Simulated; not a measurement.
# linear Ca chain under tension and compression, part 2 of 3

Wanted: energy, moment and open channels of the linear Ca chain from 12 % compression to 30 % stretch.

DFT RPBE, plane waves, PAW; relaxation of a chain's period (the session's first sound run).

So far, absolute moment (μB): step 2 (relaxing the period) 0.282.

## 3. At a set period, period over the relaxed period 0.88, k-mesh 1×1×23

This step: DFT RPBE, plane waves, PAW; channels and complex bands of a perfect chain.

The period is set to 0.88 times the relaxed one: shorter bonds widen the bands.

The cell differs from the one that the last finished run ended in (c 4.092 → 3.601 Å).

input.yaml

```yaml
crystal:
  lattice:
    - [7.5, 0.0, 0.0]
    - [0.0, 7.5, 0.0]
    - [0.0, 0.0, 3.6012843469]
  atoms:
    - { symbol: Ca, position: [0.5, 0.5, 0.0], spin: 0.5 }
magnetization:
  spin_polarized: true
kpoints:
  mp_grid: { grid: [1, 1, 23] }
scf:
  occupations: { method: fermi_dirac, width: 0.05 }
hamiltonian:
  xc: rpbe
output:
  transmission:
    e_range: [-2, 2]
    de: 0.035
    kmesh: [1, 1]
    reduced_basis: true
    leads: [[0, 0]]
  stress: true
```

The run is started by

```sh
$ dft run input.yaml --threads 4 --pin off --max-ram 8192MiB --backend cpu --events-out ev --progress --plain --runs-dir out
```

Numbers of over 12 decimals in the logs are rounded to 6 here.

The log of the run:

```text
[...]
Crystal: 1 atoms, lattice volume = 202.572 Å³
Basis set: ecut = 420 eV, 3925 PW (Γ)
Bands: 10, of which v1, the nominal top of the filled ones, is band 5 counted from 1 (4 counted from 0)
Symmetry: 16 space group operations
[...]
k-points: 12 of 23
[...]
Starting moments: Σ|m| = 0.5 μB on 1 of 1 site
[...]
SCF iter   1: F=—  HF=-1819.897306 eV  |F-HF|=—  |Δ(HF+E_count)|=         —  Δρ=8.47e-3 (↑6.51e-3 ↓8.47e-3)  dr2=3.36e-1  dr2_m=7.81e-2  M=0.297 μB ∫|m|=0.297 μB  β_m=0.30  ethr=3.10e-3  ⟨swp⟩=7.5  Hψ=2059  notcnv=0
[...]
SCF iter  18: F=-1819.888147 eV  HF=-1819.888147 eV  |F-HF|=3.12e-11  |Δ(HF+E_count)|=   1.64e-9  Δρ=6.57e-8 (↑4.68e-8 ↓6.57e-8)  dr2=1.20e-11  dr2_m=5.05e-12  M=0.141 μB ∫|m|=0.170 μB  ethr=1.72e-12  ⟨swp⟩=3.3  Hψ=585  notcnv=0
SCF 1 converged in 18 iterations: F = -1819.888147 eV  dr2 = 1.20e-11
[...]
transmission: 10 of 60 steps passed
transmission: 15 of 60 steps passed
[...]
transmission: 60 of 60 steps passed
SCF converged after 18 iterations
Magnetization: 0.1408 μB (5.0704 up, 4.9296 down)
Absolute magnetization: 0.1700 μB (∫|ρ↑−ρ↓|, with the PAW one-centre terms)
[...]
Per-site moments (μB) at R_I (Å): [(0.086581, 1.485530)]
Free energy (F): -1819.888147 eV
[...]
Internal energy: -1819.862792 eV  (E = F + TS)
E sigma→0 (E₀):  -1819.875470 eV
Entropy (-TS):   -0.025355 eV (-25.355 meV/atom)
Fermi energy:    -0.390666 eV
[...]
--- Stress (GPa, compression-positive) ---
       -0.520352       0.000000       0.000000
        0.000000      -0.520352       0.000000
        0.000000       0.000000       1.445584
  P = ⅓ Tr σ = 0.1350 GPa (1.350 kbar)
--- Band table (eV; the first three rows and the last of 24) ---
[...]
--- Transmission ---
  basis      : 497 plane waves across, 5 finite elements along
  points     : 1, standing for a mesh of 1 x 1
  filling    : by the input's occupations and mesh, since the crystals that have channels conduct as metals do. If one of these is a semiconductor, that mesh has misplaced its level
  energies   : 115 from -2.000000 to 1.990000 eV about the Fermi level, 0.035000 eV apart; the leads are filled to 0.000000 eV, and channels, transmission and decay are at -0.005000 eV
  crystal 0  : Ca1, at the sites [0, 0], period 3.6013 Å: whole cells are its period
    offset         : up to 0.0000 Å between an atom of the period and one for which it stands
    filled         : 29.8 meV under the level at which it is neutral
    channels       : 1.000000e0 up, 1.000000e0 down
    conductance    : 1.6979e14 S/m² at 300 K; may be off by some 0.1 % by where its bands' edges are placed, 22.6 % from the distance to neutral
```

Elapsed: 34 s, on 4 threads of Arm Neoverse V2, shared host; peak memory 0.48 GiB.

Numbers from this step:

```yaml
energy_at_zero_smearing: -1819.8755 eV
total_moment: 0.1408 μB
absolute_moment: 0.1700 μB
channels_at_the_energy_nearest_the_fermi_level_spin_up: 1
channels_at_the_energy_nearest_the_fermi_level_spin_down: 1
conductance_of_the_lead_as_this_run_defines_it: 1.233 G₀
band_gap: 0 eV
```

Open channels of the lead against energy, zero at the Fermi level:

```
energy (eV)  spin up  spin down
     -2.000        1          1
     -1.895        1          1
     -1.790        1          1
     -1.685        1          1
     -1.615        1          1
     -1.510        1          1
     -1.405        1          1
     -1.300        1          1
     -1.195        1          1
     -1.090        1          1
     -0.985        1          1
     -0.915        1          1
     -0.810        1          1
     -0.705        1          1
     -0.600        1          1
     -0.495        1          1
     -0.390        1          1
     -0.285        1          1
     -0.215        1          1
     -0.110        1          1
     -0.005        1          1
      0.100        3          1
      0.205        3          4
      0.310        3          4
      0.415        3          3
      0.485        3          4
      0.590        5          5
      0.695        3          3
      0.800        4          4
      0.905        4          4
      1.010        2          2
      1.115        2          2
      1.185        2          2
      1.290        1          1
      1.395        0          0
```

At the computed energy nearest the Fermi level there are 1 spin-up and 1 spin-down channels, and the thermal average gives 1.23 G₀.

## 4. At a set period, period over the relaxed period 0.92, k-mesh 1×1×22

The period is set to 0.92 times the relaxed one: shorter bonds widen the bands.

The cell differs from the one that the last finished run ended in (c 3.601 → 3.765 Å).

input.yaml, as its differences from that of step 3:

```diff
@@ -4,3 +4,3 @@
     - [0.0, 7.5, 0.0]
-    - [0.0, 0.0, 3.6012843469]
+    - [0.0, 0.0, 3.7649790899]
   atoms:
@@ -10,3 +10,3 @@
 kpoints:
-  mp_grid: { grid: [1, 1, 23] }
+  mp_grid: { grid: [1, 1, 22] }
 scf:
```

The log of the run:

```text
[...]
Crystal: 1 atoms, lattice volume = 211.780 Å³
Basis set: ecut = 420 eV, 4133 PW (Γ)
Bands: 10, of which v1, the nominal top of the filled ones, is band 5 counted from 1 (4 counted from 0)
Symmetry: 16 space group operations
[...]
k-points: 12 of 22
[...]
Starting moments: Σ|m| = 0.5 μB on 1 of 1 site
[...]
--- Transmission ---
  basis      : 497 plane waves across, 5 finite elements along
  points     : 1, standing for a mesh of 1 x 1
[...]
crystal 0  : Ca1, at the sites [0, 0], period 3.7650 Å: whole cells are its period
[...]
filled         : 53.0 meV under the level at which it is neutral
    channels       : 1.000000e0 up, 1.000000e0 down
[...]
[key lines of the parts left out:]
SCF converged after 18 iterations
Magnetization: 0.0001 μB (5.0000 up, 5.0000 down)
Free energy (F): -1819.954648 eV
Fermi energy:    -0.491500 eV
P = ⅓ Tr σ = -0.0716 GPa (-0.716 kbar)
```

Wall time 29 s (4 threads); peak memory 0.44 GiB; 92 s of CPU time.

At the computed energy nearest the Fermi level there are 1 spin-up and 1 spin-down channels, and the thermal average gives 1.01 G₀.

For the conductance of the lead as this run defines it, step 3 gave 1.23 G₀; this run, with period over the relaxed period 0.92 and k-mesh 1×1×22, gives 1.01 G₀ (-18 %).

## 5. The chain at a fixed length, period over the relaxed period 0.96, k-mesh 1×1×21

The period is set to 0.96 times the relaxed one: shorter bonds widen the bands.

The cell differs from the one that the last finished run ended in (c 3.765 → 3.929 Å).

input.yaml, as its differences from that of step 4:

```diff
@@ -4,3 +4,3 @@
     - [0.0, 7.5, 0.0]
-    - [0.0, 0.0, 3.7649790899]
+    - [0.0, 0.0, 3.9286738329]
   atoms:
@@ -10,3 +10,3 @@
 kpoints:
-  mp_grid: { grid: [1, 1, 22] }
+  mp_grid: { grid: [1, 1, 21] }
 scf:
```

The log of the run:

```text
[...]
Crystal: 1 atoms, lattice volume = 220.988 Å³
Basis set: ecut = 420 eV, 4317 PW (Γ)
Bands: 10, of which v1, the nominal top of the filled ones, is band 5 counted from 1 (4 counted from 0)
Symmetry: 16 space group operations
[...]
k-points: 11 of 21
[...]
Starting moments: Σ|m| = 0.5 μB on 1 of 1 site
[...]
crystal 0  : Ca1, at the sites [0, 0], period 3.9287 Å: whole cells are its period
[...]
filled         : 0.2 meV under the level at which it is neutral
    channels       : 0.000000e0 up, 0.000000e0 down
[...]
slowest decay  : 0.0296 /Å at (0.0000, 0.0000)
[key lines of the parts left out:]
SCF converged after 28 iterations
Magnetization: 0.0135 μB (5.0068 up, 4.9932 down)
Free energy (F): -1819.987806 eV
Fermi energy:    -0.662843 eV
P = ⅓ Tr σ = -0.2222 GPa (-2.222 kbar)
```

It took 67 s on 4 threads; peak memory 0.5 GiB; 3.5 min of CPU time.

At the computed energy nearest the Fermi level there are 0 spin-up and 0 spin-down channels, and the thermal average gives 0.0589 G₀.

Between step 3 and this run (period over the relaxed period 0.96 and k-mesh 1×1×21) the value for the conductance of the lead as this run defines it moves from 1.23 G₀ to 0.0589 G₀ (-95 %).

## 6. The chain at a fixed length, period over the relaxed period 1, k-mesh 1×1×20

The period is set to 1.0 times the relaxed one, as the point of reference.

input.yaml, as its differences from that of step 5:

```diff
@@ -4,3 +4,3 @@
     - [0.0, 7.5, 0.0]
-    - [0.0, 0.0, 3.9286738329]
+    - [0.0, 0.0, 4.092368576]
   atoms:
@@ -10,3 +10,3 @@
 kpoints:
-  mp_grid: { grid: [1, 1, 21] }
+  mp_grid: { grid: [1, 1, 20] }
 scf:
```

The log of the run:

```text
[...]
Crystal: 1 atoms, lattice volume = 230.196 Å³
Basis set: ecut = 420 eV, 4493 PW (Γ)
Bands: 10, of which v1, the nominal top of the filled ones, is band 5 counted from 1 (4 counted from 0)
Symmetry: 16 space group operations
[...]
k-points: 11 of 20
[...]
Starting moments: Σ|m| = 0.5 μB on 1 of 1 site
[...]
--- Transmission ---
  basis      : 497 plane waves across, 6 finite elements along
  points     : 1, standing for a mesh of 1 x 1
[...]
crystal 0  : Ca1, at the sites [0, 0], period 4.0924 Å: whole cells are its period
[...]
filled         : 0.2 meV under the level at which it is neutral
    channels       : 0.000000e0 up, 0.000000e0 down
[...]
slowest decay  : 0.0254 /Å at (0.0000, 0.0000)
[key lines of the parts left out:]
SCF converged after 35 iterations
Magnetization: 0.0013 μB (5.0006 up, 4.9994 down)
Free energy (F): -1819.998224 eV
Fermi energy:    -0.782343 eV
P = ⅓ Tr σ = -0.3518 GPa (-3.518 kbar)
```

Wall time 76 s (4 threads); peak memory 0.5 GiB.

At the computed energy nearest the Fermi level there are 0 spin-up and 0 spin-down channels, and the thermal average gives 0.0140 G₀.

Between step 3 and this run (period over the relaxed period 1 and k-mesh 1×1×20) the value for the conductance of the lead as this run defines it moves from 1.23 G₀ to 0.0140 G₀ (-99 %).

## 7. The chain at a fixed length, period over the relaxed period 1.04, k-mesh 1×1×19

The period is set to 1.04 times the relaxed one: longer bonds narrow the bands.

The cell differs from the one that the last finished run ended in (c 4.092 → 4.256 Å).

input.yaml, as its differences from that of step 6:

```diff
@@ -4,3 +4,3 @@
     - [0.0, 7.5, 0.0]
-    - [0.0, 0.0, 4.092368576]
+    - [0.0, 0.0, 4.256063319]
   atoms:
@@ -10,3 +10,3 @@
 kpoints:
-  mp_grid: { grid: [1, 1, 20] }
+  mp_grid: { grid: [1, 1, 19] }
 scf:
```

The log of the run:

```text
[...]
Crystal: 1 atoms, lattice volume = 239.404 Å³
Basis set: ecut = 420 eV, 4647 PW (Γ)
Bands: 10, of which v1, the nominal top of the filled ones, is band 5 counted from 1 (4 counted from 0)
Symmetry: 16 space group operations
[...]
k-points: 10 of 19
[...]
Starting moments: Σ|m| = 0.5 μB on 1 of 1 site
[...]
--- Transmission ---
  basis      : 497 plane waves across, 6 finite elements along
  points     : 1, standing for a mesh of 1 x 1
[...]
crystal 0  : Ca1, at the sites [0, 0], period 4.2561 Å: whole cells are its period
[...]
filled         : 0.0 meV over the level at which it is neutral
    channels       : 0.000000e0 up, 0.000000e0 down
[...]
slowest decay  : 0.0254 /Å at (0.0000, 0.0000)
[key lines of the parts left out:]
SCF converged after 16 iterations
Magnetization: 0.0000 μB (5.0000 up, 5.0000 down)
Free energy (F): -1819.991765 eV
Fermi energy:    -0.940866 eV
P = ⅓ Tr σ = -0.4190 GPa (-4.190 kbar)
```

Wall time 67 s (4 threads); peak memory 0.52 GiB.

At the computed energy nearest the Fermi level there are 0 spin-up and 0 spin-down channels, and the thermal average gives 0.0311 G₀. The change of length costs 0.005 eV a cell and leaves no moment.

For the conductance of the lead as this run defines it, step 3 gave 1.23 G₀; this run, with period over the relaxed period 1.04 and k-mesh 1×1×19, gives 0.0311 G₀ (-97 %).

## 8. At a set period, period over the relaxed period 1.08, k-mesh 1×1×19

The period is set to 1.08 times the relaxed one: longer bonds narrow the bands.

The cell differs from the one that the last finished run ended in (c 4.256 → 4.420 Å).

input.yaml, as its differences from that of step 7:

```diff
@@ -4,3 +4,3 @@
     - [0.0, 7.5, 0.0]
-    - [0.0, 0.0, 4.256063319]
+    - [0.0, 0.0, 4.419758062]
   atoms:
```

The log of the run:

```text
[...]
Crystal: 1 atoms, lattice volume = 248.611 Å³
Basis set: ecut = 420 eV, 4927 PW (Γ)
Bands: 10, of which v1, the nominal top of the filled ones, is band 5 counted from 1 (4 counted from 0)
Symmetry: 16 space group operations
[...]
k-points: 10 of 19
[...]
Starting moments: Σ|m| = 0.5 μB on 1 of 1 site
[...]
--- Transmission ---
  basis      : 497 plane waves across, 6 finite elements along
  points     : 1, standing for a mesh of 1 x 1
[...]
crystal 0  : Ca1, at the sites [0, 0], period 4.4198 Å: whole cells are its period
[...]
filled         : 0.1 meV over the level at which it is neutral
    channels       : 0.000000e0 up, 0.000000e0 down
[...]
slowest decay  : 0.0396 /Å at (0.0000, 0.0000)
[key lines of the parts left out:]
SCF converged after 14 iterations
Magnetization: 0.0000 μB (5.0000 up, 5.0000 down)
Free energy (F): -1819.974985 eV
Fermi energy:    -1.078504 eV
P = ⅓ Tr σ = -0.4587 GPa (-4.587 kbar)
```

The job ended after 58 s (4 threads; peak memory 0.49 GiB).

At the computed energy nearest the Fermi level there are 0 spin-up and 0 spin-down channels, and the thermal average gives 0.00328 G₀. The change of length costs 0.022 eV a cell and leaves no moment.

Between step 7 and this run (period over the relaxed period 1.08) the value for the conductance of the lead as this run defines it moves from 0.0311 G₀ to 0.00328 G₀ (-89 %).

## 9. At a set period, period over the relaxed period 1.13, k-mesh 1×1×18

The period is set to 1.13 times the relaxed one: longer bonds narrow the bands.

The cell differs from the one that the last finished run ended in (c 4.420 → 4.624 Å).

input.yaml, as its differences from that of step 8:

```diff
@@ -4,3 +4,3 @@
     - [0.0, 7.5, 0.0]
-    - [0.0, 0.0, 4.419758062]
+    - [0.0, 0.0, 4.6243764908]
   atoms:
@@ -10,3 +10,3 @@
 kpoints:
-  mp_grid: { grid: [1, 1, 19] }
+  mp_grid: { grid: [1, 1, 18] }
 scf:
```

The log of the run:

```text
[...]
Crystal: 1 atoms, lattice volume = 260.121 Å³
Basis set: ecut = 420 eV, 5111 PW (Γ)
Bands: 10, of which v1, the nominal top of the filled ones, is band 5 counted from 1 (4 counted from 0)
Symmetry: 16 space group operations
[...]
k-points: 10 of 18
[...]
Starting moments: Σ|m| = 0.5 μB on 1 of 1 site
[...]
--- Transmission ---
  basis      : 497 plane waves across, 6 finite elements along
  points     : 1, standing for a mesh of 1 x 1
[...]
crystal 0  : Ca1, at the sites [0, 0], period 4.6244 Å: whole cells are its period
[...]
filled         : 0.0 meV under the level at which it is neutral
    channels       : 0.000000e0 up, 0.000000e0 down
[...]
slowest decay  : 0.0581 /Å at (0.0000, 0.0000)
[key lines of the parts left out:]
SCF converged after 13 iterations
Magnetization: -0.0000 μB (5.0000 up, 5.0000 down)
Free energy (F): -1819.946615 eV
Fermi energy:    -1.224819 eV
P = ⅓ Tr σ = -0.4750 GPa (-4.750 kbar)
```

Run time: 55 s. Hardware: 4 threads; peak memory 0.47 GiB; 3.1 min of CPU time.

At the computed energy nearest the Fermi level there are 0 spin-up and 0 spin-down channels, and the thermal average gives 1.8e-4 G₀. The change of length costs 0.050 eV a cell and leaves no moment.

Between step 3 and this run (period over the relaxed period 1.13 and k-mesh 1×1×18) the value for the conductance of the lead as this run defines it moves from 1.23 G₀ to 1.8e-4 G₀ (-100 %).

## 10. At a set period, period over the relaxed period 1.2, k-mesh 1×1×17

The period is set to 1.2 times the relaxed one: longer bonds narrow the bands.

The cell differs from the one that the last finished run ended in (c 4.624 → 4.911 Å).

input.yaml, as its differences from that of step 9:

```diff
@@ -4,3 +4,3 @@
     - [0.0, 7.5, 0.0]
-    - [0.0, 0.0, 4.6243764908]
+    - [0.0, 0.0, 4.9108422912]
   atoms:
@@ -10,3 +10,3 @@
 kpoints:
-  mp_grid: { grid: [1, 1, 18] }
+  mp_grid: { grid: [1, 1, 17] }
 scf:
```

The log of the run:

```text
[...]
Crystal: 1 atoms, lattice volume = 276.235 Å³
Basis set: ecut = 420 eV, 5401 PW (Γ)
Bands: 10, of which v1, the nominal top of the filled ones, is band 5 counted from 1 (4 counted from 0)
Symmetry: 16 space group operations
[...]
k-points: 9 of 17
[...]
Starting moments: Σ|m| = 0.5 μB on 1 of 1 site
[...]
--- Transmission ---
  basis      : 497 plane waves across, 7 finite elements along
  points     : 1, standing for a mesh of 1 x 1
[...]
crystal 0  : Ca1, at the sites [0, 0], period 4.9108 Å: whole cells are its period
[...]
filled         : 0.0 meV over the level at which it is neutral
    channels       : 0.000000e0 up, 0.000000e0 down
[...]
slowest decay  : 0.0848 /Å at (0.0000, 0.0000)
[key lines of the parts left out:]
SCF converged after 14 iterations
Magnetization: -0.0000 μB (5.0000 up, 5.0000 down)
Free energy (F): -1819.904112 eV
Fermi energy:    -1.398578 eV
P = ⅓ Tr σ = -0.4635 GPa (-4.635 kbar)
```

The job ended after 68 s (4 threads; peak memory 0.48 GiB; 3.8 min of CPU time).

At the computed energy nearest the Fermi level there are 0 spin-up and 0 spin-down channels, and the thermal average gives 3.1e-6 G₀. The change of length costs 0.092 eV a cell and leaves no moment.

For the conductance of the lead as this run defines it, step 3 gave 1.23 G₀; this run, with period over the relaxed period 1.2 and k-mesh 1×1×17, gives 3.1e-6 G₀ (-100 %).

[end of part 2 of 3]

[Logs are printed without paths, hosts, clocks, repeated set-up lines and the standing remarks that a program may print on its own settings, such as how far it seeks lower states.]

[Hosts, paths, dates, database ids (printed as entryN), source tags and the programs' standing remarks are cut or masked in the printed files.]
